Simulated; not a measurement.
# TiO2 (Rutile, P4_2/mnm): zone-centre modes against carrier density, part 2 of 3

Aim: how far do free carriers move the optical modes of TiO2 (Rutile, P4_2/mnm)?

DFT LDA, scalar-relativistic, plane waves, PAW; PAW set soft_1.

So far: Starting point; Relaxation. The relaxed cell has a = 4.549, c = 2.917 Å (conventional setting).

### 3. Tight relaxation

Phonons need small forces and stress, so the relaxation is finished with tight tolerances on 8×8×12 k points.

Input file input.yaml:

```yaml
crystal:
  lattice:
    - [4.5489689057, 0.0, 0.0]
    - [0.0, 4.5489689057, 0.0]
    - [0.0, 0.0, 2.9174442943]
  atoms:
    - { symbol: O, position: [0.3039442493, 0.3039442493, 0.0] }
    - { symbol: O, position: [0.1960557507, 0.8039442493, 0.5] }
    - { symbol: O, position: [0.6960557507, 0.6960557507, 0.0] }
    - { symbol: O, position: [0.8039442493, 0.1960557507, 0.5] }
    - { symbol: Ti, position: [0.0, 0.0, 0.0] }
    - { symbol: Ti, position: [0.5, 0.5, 0.5] }
kpoints:
  mp_grid: { grid: [8, 8, 12] }
hamiltonian:
  xc: lda
  pseudopotentials: { kind: paw, paw: { folder: soft_1 }, xc_functional: pbe }
scf:
  occupations: { method: fixed }
output:
  forces: true
  stress: true
  eigenvalues: true
  write_density: true
  write_potential: true
  elf: true
  volumetric_format: npy
relax:
  adjacent_minimum: "off"
  f_tol: 0.001
  max_steps: 60
  cell: { stress_tol: 0.01 }
```

Started as:

```console
$ dft run input.yaml --threads 8 --pin off --max-ram 16384MiB --backend cpu --events-out ev --progress --plain --runs-dir out
```

Numbers of over 12 decimals in the logs are rounded to 6 here.

Log:

```text
[...]
Crystal: 6 atoms, lattice volume = 60.371 Å³
Basis set: ecut = 420 eV, 1161 PW (Γ)
Bands: 30, of which v1, the nominal top of the filled ones, is band 24 counted from 1 (23 counted from 0)
Symmetry: 16 space group operations
[...]
k-points: 105 of 768
[...]
cell:  # Å, volume = 60.3710 Å³
    - [4.5489689057, 0.0, 0.0]
    - [0.0, 4.5489689057, 0.0]
    - [0.0, 0.0, 2.9174442943]
  atoms:
    - { symbol: O, position: [0.303944, 0.303944, 0.0] }
    - { symbol: O, position: [0.196056, 0.8039442493, 0.5] }
    - { symbol: O, position: [0.696056, 0.696056, 0.0] }
    - { symbol: O, position: [0.8039442493, 0.196056, 0.5] }
    - { symbol: Ti, position: [0.0, 0.0, 0.0] }
    - { symbol: Ti, position: [0.5, 0.5, 0.5] }
[key lines of the parts left out:]
SCF converged after 6 iterations
Free energy (F): -7130.418387 eV
Fermi energy:    9.183803 eV
P = ⅓ Tr σ = -0.0049 GPa (-0.049 kbar)
```

Run time: 2.8 s. Hardware: 8 threads of Arm Neoverse V2, shared host; peak memory 0.52 GiB; 20 s of CPU time.

Little changed from the start: no atom moved by 0.005 Å and no cell edge by 0.1 %.

Numbers from this step:

```yaml
pressure: -0.004935 GPa
```

Valence density in the ab plane at fractional z = 0.000, with atoms of O and Ti within 0.2 Å of it. It is the smooth field of the valence electrons, not physical close to the nuclei.

Ten even steps from '0' (0 e/Å³) to '9' (11 e/Å³), each cell a mean:
```
84100000000026
31000000000012
00000000122100
00000000256200
00000000255200
00000000122100
00000000000000
00001100000000
00034310000000
00146410000000
00034300000000
11001000000001
63100000000014
96100000000038
```
Columns run along a (4.5 Å), rows up along b (4.5 Å). Atoms in or near the plane, at fractional coordinates: O at (0.30, 0.30), O at (0.70, 0.70), Ti at (0.00, 0.00).

Electrostatic potential energy in the ab plane at fractional z = 0.000, with atoms of O and Ti within 0.2 Å of it. With pseudopotentials it is smooth inside the atoms' cores, unlike the true potential.

Ten even steps from '0' (-35 eV) to '9' (16 eV), each cell a mean:
```
00379999998620
12589999987742
56889999632576
88999998300278
99999998300389
99999998633699
99999888888999
99975688999999
99720168999999
99610059999999
77621279999887
24666799999853
01479999998620
00279999998510
```
Columns run along a (4.5 Å; values clipped at the 3rd and 97th percentile), rows up along b (4.5 Å). Atoms in or near the plane, at fractional coordinates: O at (0.30, 0.30), O at (0.70, 0.70), Ti at (0.00, 0.00).

ELF in the ab plane at fractional z = 0.000, with atoms of O and Ti within 0.2 Å of it. It is the smooth field of the valence electrons, not physical close to the nuclei.

Ten even steps from '_' (0.02) to '@' (0.80), each cell a mean:
```
%%%%++__________--==--::##@@
%%**::________--##@@%%====##
::..________::##@@@@@@@@==::
____________--%%@@****@@%%--
____________--%%@@****@@@@==
______........++@@@@@@@@##--
____--**##++::::++%%%%##--__
__--##@@@@@@**::..----::____
..**@@@@##%%@@++..__________
..++@@%%==##@@##..__________
__--%%@@%%@@@@**..__________
**==--%%@@@@##--________::++
@@%%==--++**--________..**%%
##@@**__....__________::%%%%
```
Columns run along a (4.5 Å), rows up along b (4.5 Å). Atoms in or near the plane, at fractional coordinates: O at (0.30, 0.30), O at (0.70, 0.70), Ti at (0.00, 0.00).

The largest force component left is 0.010 meV/Å and the pressure is -0.005 GPa, within the tolerances set. The cell now holds 10.06 Å³/atom.

### 4. Relaxation of a member: no carriers

The cell of the neutral crystal is kept with no carriers. The bands are sampled on 18×18×25 points with Fermi-Dirac filling of 0.03 eV.

input.yaml, the sections that differ from step 3:

```yaml
kpoints:
  mp_grid: { grid: [18, 18, 25] }
scf:
  occupations: { method: fermi_dirac, width: 0.03 }
output:
  forces: true
  stress: true
  eigenvalues: true
relax:
  adjacent_minimum: "off"
  f_tol: 0.001
  max_steps: 60
# crystal, hamiltonian: as in step 3
```

Log:

```text
[...]
--- Relaxed structure (2 steps of the walk, 2 accepted, 0 SCFs on fresh bases) ---
  F+E_penalty+E_count = -7130.41844845 eV   max|allowed force component| = 2.120e-5 eV/Å
  atoms:
    - { symbol: O, position: [0.303944, 0.303944, 0.0] }
    - { symbol: O, position: [0.196056, 0.8039442493, 0.5] }
    - { symbol: O, position: [0.696056, 0.696056, 0.0] }
    - { symbol: O, position: [0.8039442493, 0.196056, 0.5] }
    - { symbol: Ti, position: [0.0, 0.0, 0.0] }
    - { symbol: Ti, position: [0.5, 0.5, 0.5] }
[key lines of the parts left out:]
SCF converged after 7 iterations
Free energy (F): -7130.418448 eV
Fermi energy:    10.111245 eV
P = ⅓ Tr σ = -0.0048 GPa (-0.048 kbar)
```

The job ended after 14 s (8 threads; peak memory 1.2 GiB).

Hardly anything moved in the relaxation; the energy changed by under 0.2 meV an atom.

The largest force component left is 0.021 meV/Å.

### 5. Zone-centre modes of the member: no carriers

Phonons follow from the second derivative of the energy, found here by linear response.

The zone-centre modes follow for no carriers.

input.yaml: that of step 4 with these lines changed.

```diff
@@ -20,8 +20,4 @@
 output:
-  forces: true
-  stress: true
   eigenvalues: true
-relax:
-  adjacent_minimum: "off"
-  f_tol: 0.001
-  max_steps: 60
+phonons:
+  method: dfpt
```

Log:

```text
zone centre: on kpoints.mp_grid the ground state, and the responses unless they are solved on pairs of k-points, stand on 2132 of the mesh's 8100 k-points, reduced under 2 symmetry operations, with k and −k counted as one. Each operation leaves every solved displacement unchanged or reverses it
[...]
Crystal: 6 atoms, lattice volume = 60.371 Å³
Basis set: ecut = 420 eV, 1161 PW (Γ), exchange–correlation on 64×64×40 points (8 copies of the dense FFT grid, shifted against one another)
Bands: 30, of which v1, the nominal top of the filled ones, is band 24 counted from 1 (23 counted from 0)
Symmetry: 16 space group operations
k-points: 2132 of 8100 (irreducible under 2 space group operations, time reversal used)
[...]
SCF iter   1: F=—  HF=-7130.753057 eV  |F-HF|=—  |Δ(HF+E_count)|=         —  Δρ=5.75e-2  dr2=1.86e0  ethr=3.10e-3  ⟨swp⟩=5.9  Hψ=226358  notcnv=0
[...]
SCF iter  10: F=-7130.418452 eV  HF=-7130.418452 eV  |F-HF|=2.73e-12  |Δ(HF+E_count)|=  2.36e-11  Δρ=8.60e-8  dr2=3.43e-12  ethr=1.00e-12  ⟨swp⟩=9.3  Hψ=292169  notcnv=0
SCF 1 converged in 10 iterations: F = -7130.418452 eV  dr2 = 3.43e-12
[...]
DFPT response loops at Γ: preconditioner auto → Resta (q_TF=auto, 2.626 Å⁻¹)  ε∞=5.7 (no band partly filled); β = 1.00, the filter's whole step (`scf.mixing.beta` (0.50) is not read by the response loops at its default; to damp them type it under 1.00, their step now; it binds the ground state too); Broyden in place of MSR1
SCF converged after 10 iterations
Free energy (F): -7130.418452 eV
[...]
Internal energy: -7130.418452 eV  (E = F + TS)
E sigma→0 (E₀):  -7130.418452 eV
Fermi energy:    10.111245 eV
[...]
--- Band table (eV; the first three rows and the last of 2132) ---
  k-point 0: bands = [... 20 lower, 8.5053, 8.7254, 8.7254, 9.1838, 11.0457, 11.3268, 11.6316, 11.7470, ... 2 higher]
  k-point 1: bands = [... 20 lower, 8.4234, 8.6894, 8.6894, 9.1767, 11.0988, 11.3482, 11.6183, 11.7704, ... 2 higher]
  k-point 2: bands = [... 20 lower, 8.2003, 8.5851, 8.5851, 9.1531, 11.2390, 11.4063, 11.5816, 11.8377, ... 2 higher]
  k-point 2131: bands = [... 20 lower, 7.8032, 7.8032, 8.5062, 8.5062, 11.8439, 11.8439, 12.4591, 12.4591, ... 2 higher]
--- Phonons (Γ-DFPT): 4 representative perturbations + reference, on 2132 of 8100 k-points (Σ response iterations 13) ---
  k mesh reduced under 2 symmetry operations, with k and −k counted as one. Each operation leaves every solved displacement unchanged or reverses it
  ASR residual: 4.454e-5 → 0.000e0 eV/Å²; symmetrization residual: 4.923e-6 eV/Å²
  ASR residual per site (eV/Å²): 2.13e-5 2.13e-5 2.13e-5 2.13e-5 4.45e-5 4.45e-5
  Γ frequencies (cm⁻¹): 0.00 0.00 0.00 96.06 121.42 128.91 128.91 136.89 381.28 381.28 390.22 419.29 463.70 463.70 486.49 486.49 610.13 817.90
  non-analytic LO–TO correction: not included (Born effective charges unavailable; polar crystals: no LO–TO splitting at Γ)
```

Run time: 3.8 min. Hardware: 8 threads; peak memory 11 GiB; 26 min of CPU time.

Numbers from this step:

* sum-rule residual before enforcement: 4.45e-5 eV/Å²
* point group: 4/mmm
* highest optical mode at the zone centre (no LO-TO term): 817.9 cm⁻¹
* lowest optical zone-centre mode: 96.06 cm⁻¹

Without the LO-TO term. Patterns of degenerate modes are one choice out of their space. The modes at Γ (shares of kinetic energy by element, %):

```csv
mode,frequency (cm⁻¹),symmetry,O %,Ti %
1,0.0,acoustic,40,60
2,0.0,acoustic,40,60
3,0.0,acoustic,40,60
4,96.1,B1u,1,99
5,121.4,A2u,60,40
6,128.9,Eu,57,43
7,128.9,Eu,57,43
8,136.9,B1g,100,0
9,381.3,Eu,51,49
10,381.3,Eu,51,49
11,390.2,B1u,99,1
12,419.3,A2g,100,0
13,463.7,Eg,100,0
14,463.7,Eg,100,0
15,486.5,Eu,52,48
16,486.5,Eu,52,48
17,610.1,A1g,100,0
18,817.9,B2g,100,0
```

Displacements in mode 4 (96.1 cm⁻¹), the largest set to 1:
```
O1   0.00  0.00  0.11
O2   0.00  0.00 -0.11
O3   0.00  0.00  0.11
O4   0.00  0.00 -0.11
Ti5  0.00  0.00 -1.00
Ti6  0.00  0.00  1.00
```

Displacements in mode 17 (610.1 cm⁻¹), the largest set to 1:
```
O1   1.00  1.00  0.00
O2  -1.00  1.00  0.00
O3  -1.00 -1.00  0.00
O4   1.00 -1.00  0.00
Ti5  0.00  0.00  0.00
Ti6  0.00  0.00  0.00
```

Without the LO-TO term the lowest optical mode is real, 96.1 cm⁻¹, and the highest lies at 817.9 cm⁻¹.

### 6. A member of the series: 15 × 10²⁰ electrons per cm³

The cell of the neutral crystal is kept with 15 × 10²⁰ electrons per cm³, balanced by a uniform background. The bands are sampled on 18×18×25 points with Fermi-Dirac filling of 0.03 eV.

input.yaml: that of step 5 with these lines changed.

```diff
@@ -12,2 +12,3 @@
     - { symbol: Ti, position: [0.5, 0.5, 0.5] }
+total_charge: -0.090557
 kpoints:
@@ -20,4 +21,8 @@
 output:
+  forces: true
+  stress: true
   eigenvalues: true
-phonons:
-  method: dfpt
+relax:
+  adjacent_minimum: "off"
+  f_tol: 0.001
+  max_steps: 60
```

Log:

```text
[...]
Crystal: 6 atoms, lattice volume = 60.371 Å³
Basis set: ecut = 420 eV, 1161 PW (Γ)
Bands: 31, of which v1, the nominal top of the filled ones, is band 24 counted from 1 (23 counted from 0)
Symmetry: 16 space group operations
[...]
k-points: 715 of 8100
[...]
--- Relaxed structure (4 steps of the walk, 4 accepted, 0 SCFs on fresh bases) ---
  F+E_penalty+E_count = -7129.41042672 eV   max|allowed force component| = 4.095e-5 eV/Å
  atoms:
    - { symbol: O, position: [0.303602, 0.303602, 0.0] }
    - { symbol: O, position: [0.196398, 0.803602, 0.5] }
    - { symbol: O, position: [0.696398, 0.696398, 0.0] }
    - { symbol: O, position: [0.803602, 0.196398, 0.5] }
    - { symbol: Ti, position: [0, 0, 0.0] }
    - { symbol: Ti, position: [0.5, 0.5, 0.5] }
[key lines of the parts left out:]
SCF converged after 6 iterations
Free energy (F): -7129.410427 eV
Fermi energy:    11.205774 eV
P = ⅓ Tr σ = -0.5841 GPa (-5.841 kbar)
```

Elapsed: 32 s, on 8 threads; peak memory 1.2 GiB; 4 min of CPU time.

Hardly anything moved in the relaxation; the energy changed by under 0.2 meV an atom.

The largest force component left is 0.041 meV/Å.

### 7. Modes of this member: 15 × 10²⁰ electrons per cm³

The zone-centre modes follow for 15 × 10²⁰ electrons per cm³.

input.yaml, the sections that differ from step 6:

```yaml
crystal:
  lattice:
    - [4.5489689057, 0.0, 0.0]
    - [0.0, 4.5489689057, 0.0]
    - [0.0, 0.0, 2.9174442943]
  atoms:
    - { symbol: O, position: [0.3036018313, 0.3036018313, 0.0] }
    - { symbol: O, position: [0.1963981687, 0.8036018313, 0.5] }
    - { symbol: O, position: [0.6963981687, 0.6963981687, 0.0] }
    - { symbol: O, position: [0.8036018313, 0.1963981687, 0.5] }
    - { symbol: Ti, position: [0.0, 0.0, 0.0] }
    - { symbol: Ti, position: [0.5, 0.5, 0.5] }
output:
  eigenvalues: true
phonons:
  method: dfpt
# total_charge, kpoints, hamiltonian, scf: as in step 6
# relax: removed
```

Log:

```text
[...]
Crystal: 6 atoms, lattice volume = 60.371 Å³
Basis set: ecut = 420 eV, 1161 PW (Γ), exchange–correlation on 64×64×40 points (8 copies of the dense FFT grid, shifted against one another)
Bands: 31, of which v1, the nominal top of the filled ones, is band 24 counted from 1 (23 counted from 0)
Symmetry: 16 space group operations
k-points: 2132 of 8100 (irreducible under 2 space group operations, time reversal used)
[...]
k-point 2: bands = [... 20 lower, 8.2131, 8.5940, 8.5940, 9.1628, 11.3005, 11.4475, 11.6434, 11.8998, ... 3 higher]
  k-point 2131: bands = [... 20 lower, 7.8052, 7.8052, 8.5196, 8.5196, 11.9102, 11.9102, 12.5042, 12.5042, ... 3 higher]
[...]
ASR residual: 1.683e-4 → 0.000e0 eV/Å²; symmetrization residual: 2.309e-6 eV/Å²
  ASR residual per site (eV/Å²): 2.73e-5 2.73e-5 2.73e-5 2.73e-5 1.68e-4 1.68e-4
[...]
[key lines of the parts left out:]
SCF converged after 11 iterations
Free energy (F): -7129.410431 eV
Fermi energy:    11.205774 eV
```

Run time: 4.5 min. Hardware: 8 threads; peak memory 11 GiB; 30 min of CPU time.

This step gave:

| Item | Value |
| --- | --- |
| sum-rule residual before enforcement | 1.68e-4 eV/Å² |
| highest optical mode at the zone centre (no LO-TO term) | 762.5 cm⁻¹ |
| lowest optical zone-centre mode | 114.0 cm⁻¹ |

Without the LO-TO term. Patterns of degenerate modes are one choice out of their space. The modes at Γ (shares of kinetic energy by element, %):

```csv
mode,frequency (cm⁻¹),symmetry,O %,Ti %
1,0.0,acoustic,40,60
2,0.0,acoustic,40,60
3,0.0,acoustic,40,60
4,114.0,B1u,2,98
5,133.1,B1g,100,0
6,173.9,A2u,60,40
7,177.3,Eu,58,42
8,177.3,Eu,58,42
9,386.0,Eu,46,54
10,386.0,Eu,46,54
11,400.1,B1u,98,2
12,416.6,A2g,100,0
13,463.1,Eg,100,0
14,463.1,Eg,100,0
15,495.1,Eu,56,44
16,495.1,Eu,56,44
17,589.8,A1g,100,0
18,762.5,B2g,100,0
```

Without the LO-TO term the lowest optical mode is real, 114 cm⁻¹, and the highest lies at 762.5 cm⁻¹.

Between step 5 and this run (carriers 15 × 10²⁰ cm⁻³) the value for the highest optical mode at the zone centre (no LO-TO term) moves from 818 cm⁻¹ to 763 cm⁻¹ (-7 %).

(Part 2 of 3 ends here.)

[Logs are printed without paths, hosts, clocks, repeated set-up lines and the standing remarks that a program may print on its own settings, such as how far it seeks lower states.]

[Hosts, paths, dates, database ids (printed as entryN), source tags and the programs' standing remarks are cut or masked in the printed files.]
